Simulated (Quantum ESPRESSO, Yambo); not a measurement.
# Quasiparticle gap of GaS (GaSe-type monolayer) in Yambo, part 2 of 2

Aim: the G0W0 gap of GaS (GaSe-type monolayer) on PBE, step by step.

Quantum ESPRESSO 7.5 and Yambo 5.3.0; PBE and many-body steps on it, plane waves. Known limits of the many-body steps: not at the basis limit; no spin-orbit coupling.

So far. Step 2 (Ground state): The gap is indirect, with the least direct gap 0.10 eV higher. Step 3 (Empty states on the mesh, 6×6×1 mesh, 85 bands): On this mesh the gap is 2.364 eV.

## 5. Screening and self-energy, 6×6×1 mesh, 85 bands, screening to 88.4 eV

G0W0 replaces the xc potential by the self-energy, built once from these orbitals. Only a window of levels is corrected, while the sums run over the empty bands that the input names.

This step: G0W0 on PBE, plane waves, norm-conserving pseudopotentials.

The input, gw1.in:

```
HF_and_locXC
gw0
dyson
ppa
em1d
rim_cut
rim_w
RandQpts= 3000000
RandGvec= 100 RL
CUTGeo= "slab z"
RandGvecW= 9 RL
EXXRLvcs= 104 Ry
VXCRLvcs= 416 Ry
Chimod= "HARTREE"
% BndsRnXp
 1 | 85 |
%
NGsBlkXp= 6.5 Ry
% LongDrXp
 1 | 1 | 0 |
%
% GbndRnge
 1 | 85 |
%
DysSolver= "n"
ExtendOut
PPAPntXp= 27.21138 eV
% QPkrange
 2 | 2 | 26 | 29 |
 1 | 1 | 26 | 29 |
%
```

Launch:

```console
OMP_NUM_THREADS=2 mpirun -n 4 yambo -F gw1.in -J gw1 -C gw1 > gw1.log
```

What it wrote:

```text
 Yambo, version 5.3.0

 [02] CORE Variables Setup
 =========================

  [... cell, symmetries and grids as in the set-up ...]

  [02.05] Energies & Occupations
  ==============================

  [X] === General ===
  [X] Electronic Temperature                        :  0.000000  0.000000 [eV K]
  [X] Bosonic    Temperature                        :  0.000000  0.000000 [eV K]
  [X] Finite Temperature mode                       : no
  [X] El. density                                   :  0.26284E+24 [cm-3]
  [X] Fermi Level                                   : -0.782991 [eV]

  [X] === Gaps and Widths ===
  [X] Conduction Band Min                           :  2.364001 [eV]
  [X] Valence Band Max                              :  0.000000 [eV]
  [X] Filled Bands                                  :  27
  [X] Empty Bands                                   :   28   85
  [X] Direct Gap                                    :  2.464393 [eV]
  [X] Direct Gap localized at k                     :  1
  [X] Indirect Gap                                  :  2.364001 [eV]
  [X] Indirect Gap between kpts                     :  2  1
  [X] Last valence band width                       :  1.344801 [eV]
  [X] 1st conduction band width                     :  1.324938 [eV]

 [03] Transferred momenta grid and indexing
 ==========================================

 IBZ Q-points                                      :   7
 BZ  Q-points                                      :   36

 K/Q-points units:
 rlu = crystal or reduced units; cc = cartesian coordinates; iku = interal k-units

 Q [1]          [rlu]:  0.000000  0.000000  0.000000
 Q [2]          [rlu]:  0.25915E-16  0.16667       0.0000
 Q [3]          [rlu]:  0.51831E-16  0.33333       0.0000
 Q [4]          [rlu]: -0.77746E-16 -0.50000       0.0000
 Q [5]          [rlu]:  0.166667  0.166667  0.000000
 Q [6]          [rlu]:  0.166667  0.333333  0.000000
 Q [7]          [rlu]:  0.333333  0.333333  0.000000

 [04] Coloumb potential Random Integration (RIM)
 ===============================================

 Performing RIM of v_slab

  [04.01] RIM initialization
  ==========================

  * Diagonal components only detected *

  8 x (sBL volume)        :  0.039758 [a.u.]
  sBZ random points       :  3000000
  Points outside the sBZ  :  24000829
  RL volume               :  0.178913 [a.u.]
  Integrated volume       :  0.178907 [a.u.]

  [04.02] RIM integrals
  =====================

  Gamma point sphere radius             :  0.041386 [a.u.]
  Points outside the sphere             :  2398884
  [Int_sBZ(q=0) 1/q^2]*(Vol_sBZ)^(-1/3) =:  7.609625
                                 should be <:  7.795600

  Summary of Coulomb integrals for non-metallic bands |Q|[au] RIM/Bare

  Q [1] 0.100000E-4 0.976144 * Q [2] 0.176258 1.063543
  Q [5] 0.305288 1.040095 * Q [3] 0.352517 1.032404
  Q [6] 0.466336 1.019783 * Q [4] 0.528775 1.015573
  Q [7] 0.610577 1.011630
  Non-periodic chartesian directions : none
  Optical renormalization            :  34.01507 [au]
  Polarizability dimension           : length

 [05] Coloumb potential CutOffslab
 =================================

 Cut directionsZ
 Slab Cutoff:Z
 Symmetry test passed : yes

 [06] Dipoles
 ============

  [06.01] Setup: observables and procedures
  =========================================

  [WARNING] [x,Vnl] slows the Dipoles computation. To neglect it rename the ns.kb_pp file

 [07] Dynamic Dielectric Matrix (PPA)
 ====================================

 [WR./gw1//ndb.pp]---------------------------------------------------------------
  Brillouin Zone Q/K grids (IBZ/BZ)                :    7   36    7   36
  RL vectors                                       :  29223 [WF]
  Coulomb cutoff potential                         : slab z
  Electronic Temperature                           :  0.000000 [K]
  Bosonic    Temperature                           :  0.000000 [K]
  PPA    diel. fun.  energies                      : Perdew, Burke & Ernzerhof(X)+Perdew, Burke & Ernzerhof(C)
  wavefunctions                                    : Perdew, Burke & Ernzerhof(X)+Perdew, Burke & Ernzerhof(C)
  Global Gauge                                     : length
  X matrix size                                    :   357
  X band range                                     :    1   85
  X e/h energy range                               : -1.000000 -1.000000 [eV]
  X Time ordering                                  : R
  X Hxc Kernel                                     : HARTREE
  X Drude frequency                                :  0.000000  0.000000
  X poles                                          :  100.0000 [o/o]
  RL vectors in the sum                            :  29223
  [r,Vnl] included                                 : yes
  Field direction                                  :  0.707107E-5  0.707107E-5   0.00000
  BZ energy Double Grid                            : no
  BZ energy DbGd points                            : 0
  BZ Q point size factor                           : -1.000000
  X Optical Averaged directions                    : none

 [08] Local Exchange-Correlation + Non-Local Fock
 ================================================

 [VXC] Plane waves :  198413
 [EXS] Plane waves :  24855

 QP @ state[ 1 ] K range:  1  2
 QP @ state[ 1 ] b range:  26  29

 [xc] Functional : Perdew, Burke & Ernzerhof(X)+Perdew, Burke & Ernzerhof(C)
 [xc] LIBXC used to calculate xc functional
  PP Number of Atomic Species                      :  2
  NLCC RL compoments                               :  198413
  PP Number of Atomic Species                      :  2
  NLCC RL compoments                               :  198413

 [xc] E_xc :  -47.49548 [Ha]
      E_xc :  -94.99097 [Ry]

  Local XC kind (lXC) : Perdew, Burke & Ernzerhof(X)+Perdew, Burke & Ernzerhof(C)
  Non-Local XC kind (nlXC) : Hartree-Fock

  Corrections @ K [1] :  [eV]
 <26|nlXC|26> = -16.85740  0.33290E-17 <26|lXC|26> = -14.12214  0.18882E-15
 <27|nlXC|27> = -14.69093 -0.15835E-17 <27|lXC|27> = -12.29085  0.000000
 <28|nlXC|28> = -8.253111 -0.47940E-17 <28|lXC|28> = -12.28573  0.000000
 <29|nlXC|29> = -7.330623 -0.58505E-18 <29|lXC|29> = -11.79506 -0.18882E-15

  Corrections @ K [2] :  [eV]
 <26|nlXC|26> = -16.74924 -0.12124E-17 <26|lXC|26> = -13.90085 -0.18882E-15
 <27|nlXC|27> = -14.96246 -0.21073E-16 <27|lXC|27> = -12.58564 -0.18882E-15
 <28|nlXC|28> = -8.681982  0.67743E-19 <28|lXC|28> = -12.99264  0.000000
 <29|nlXC|29> = -6.769669  0.13692E-17 <29|lXC|29> = -11.19274  0.000000

 [09] Dyson equation: Newton solver
 ==================================

  [09.01] RIM-W interpolation
  ===========================

  [WARNING] RIM-W works only for 2D semiconductors with slab cutoff
  Found compatible q grid: 2D
  q_min[ 1 ]:  0.16667      0.30175E-11   0.0000     [rlu]
   0.166667  0.083333  0.000000 [iku]
  q_min[ 2 ]:  0.25915E-16  0.16667       0.0000     [rlu]
   0.10602E-10  0.16667       0.0000     [iku]
  G-vectors :   9
  G-vectors loaded:   63
  Number of interpolated frequencies:  2

  Evaluating coefficients q = 0
  Evaluating coefficients q = 0

  [09.02] RIM-W integrals
  =======================

  8 x (sBL volume)        :  0.039758 [a.u.]
  sBZ random points       :  3000000
  Points outside the sBZ  :  24000829
  RL volume               :  0.178913 [a.u.]
  Integrated volume       :  0.178907 [a.u.]

  [09.03] RIM integrals
  =====================

  Comparison between head Wc = W - v averages: < Wc > [au] RIM-W/RIM

   < -Wc [Q = 1] > 0.279408E-1 0.275477E-4 * < -Wc [Q = 2] > 0.004365 0.004183
   < -Wc [Q = 3] > 0.796657E-3 0.782152E-3 * < -Wc [Q = 4] > 0.276242E-3 0.273439E-3
   < -Wc [Q = 5] > 0.001154 0.001130 * < -Wc [Q = 6] > 0.391303E-3 0.387724E-3
   < -Wc [Q = 7] > 0.190919E-3 0.190062E-3

  Comparison between head Wc = W - v averages: < Wc > [au] RIM-W/RIM

   < -Wc [G = 1,G`=0] > 0.279408E-1 0.275477E-4 * < -Wc [G = 2,G`=0] >-0.002131 0.000000
   < -Wc [G = 3,G`=0] >-0.002131 0.000000 * < -Wc [G = 4,G`=0] >-0.460735E-4  0.00000
   < -Wc [G = 5,G`=0] >-0.460735E-4  0.00000 * < -Wc [G = 6,G`=0] > 0.196003E-3  0.00000
   < -Wc [G = 7,G`=0] > 0.196003E-3  0.00000 * < -Wc [G = 8,G`=0] >-0.295534E-4  0.00000
   < -Wc [G = 9,G`=0] >-0.295534E-4  0.00000

 [10] G0W0 (W PPA)
 =================

 [  GW  ] Bands range     :    1   85
 [GW/PPA] G damping       :  0.100000 [eV]

 QP @ state[ 1 ] K range:  1  2
 QP @ state[ 1 ] b range:  26  29

  Sc/G bands                                       :    1   85
  Sc/G damping                                     :  0.100000 ev
  Sc bands terminator                              : no
  Sx RL components                                 :  24855

  QP @ state[ 1 ] K range                          :  1  2
  QP @ state[ 1 ] b range                          :  26  29
  GF energies kind                                 : Perdew, Burke & Ernzerhof(X)+Perdew, Burke & Ernzerhof(C)
  GF WF`s kind                                     : Perdew, Burke & Ernzerhof(X)+Perdew, Burke & Ernzerhof(C)
  Xs energies kind                                 : Perdew, Burke & Ernzerhof(X)+Perdew, Burke & Ernzerhof(C)
  Xs WF`s kind                                     : Perdew, Burke & Ernzerhof(X)+Perdew, Burke & Ernzerhof(C)

 [14] Game Over & Game summary
```

Numbers from this step:

- G0W0 gap on the points computed: 4.164 eV
- starting gap on the mesh: 2.364 eV
- k of the valence top: 0, 0.1667, 0
- k of the conduction bottom: 0, 0, 0
- least direct G0W0 gap on the computed points: 4.303 eV
- Z at the valence top: 0.7765
- Z at the conduction bottom: 0.7924

The gap on the mesh goes from 2.36 eV to 4.16 eV, a correction of +1.80 eV.

Limits: finite bands, cutoff and mesh; no spin-orbit coupling. v1 is the top filled band, c1 the lowest empty one. The levels before and after the correction (eV, zero at the valence-band top of each column):

|  | conduction bottom | valence top |
| --- | --- | --- |
| Kohn-Sham | 2.36 | 0.00 |
| G0W0 | 4.16 | 0.00 |

|  | level | energy (eV) |
| --- | --- | --- |
| Kohn-Sham | Γ v2 | -0.826 |
| Kohn-Sham | Γ v1 | -0.100 |
| Kohn-Sham | Γ c1 | 2.364 |
| Kohn-Sham | Γ c2 | 3.462 |
| Kohn-Sham | (0 0.167 0) v2 | -1.163 |
| Kohn-Sham | (0 0.167 0) v1 | 0.000 |
| Kohn-Sham | (0 0.167 0) c1 | 3.321 |
| Kohn-Sham | (0 0.167 0) c2 | 3.789 |
| G0W0 | Γ v2 | -0.716 |
| G0W0 | Γ v1 | -0.139 |
| G0W0 | Γ c1 | 4.164 |
| G0W0 | Γ c2 | 5.342 |
| G0W0 | (0 0.167 0) v2 | -1.087 |
| G0W0 | (0 0.167 0) v1 | 0.000 |
| G0W0 | (0 0.167 0) c1 | 5.248 |
| G0W0 | (0 0.167 0) c2 | 5.583 |

## 6. Where the time went

Times are wall times on the hardware named with each run, good to a factor of about two.

| step | time | memory (GiB) |
| --- | --- | --- |
| ground state | 73 s | 1.8 |
| empty states on the mesh | 32 s | 1.4 |

## 7. What came out

| Property | Result |
| --- | --- |
| PBE gap | 2.37 eV, indirect |
| G0W0 gap on the mesh | 4.16 eV |
| GW settings | 6×6×1 mesh, 85 bands, screening to 88.4 eV, Godby-Needs plasmon pole |
| known limits | not at the basis limit; no spin-orbit coupling |

**Reading.** G0W0 moves the gap on the mesh from 2.36 eV to 4.16 eV (+1.80 eV), with Z of 0.78 and 0.79 at the edges. Only 2 of the mesh's irreducible points were corrected, so a valley elsewhere could overtake. The dearest step here is «screening and self-energy». Bands and cutoff are finite, so the gap is not at the basis limit. The miss can reach some tenths of an eV and take either sign; the mesh is an error of its own. In the G0W0 run levels were corrected at 2 k points alone, so a gap called «on the mesh» is the least over those, and an edge elsewhere would be missed. The many-body steps are scalar-relativistic: spin-orbit coupling is not in them.

[Paths, hosts, dates, memory and timing lines, banners, echoed tables and standing remarks are left out of the program output.]

[Logs are printed without paths, hosts, clocks, repeated set-up lines and the standing remarks that a program may print on its own settings, such as how far it seeks lower states.]

[Runs of the session that timed out or met a known fault of the program may be left out.]

[Hosts, paths, dates, database ids (printed as entryN), source tags and the programs' standing remarks are cut or masked in the printed files.]
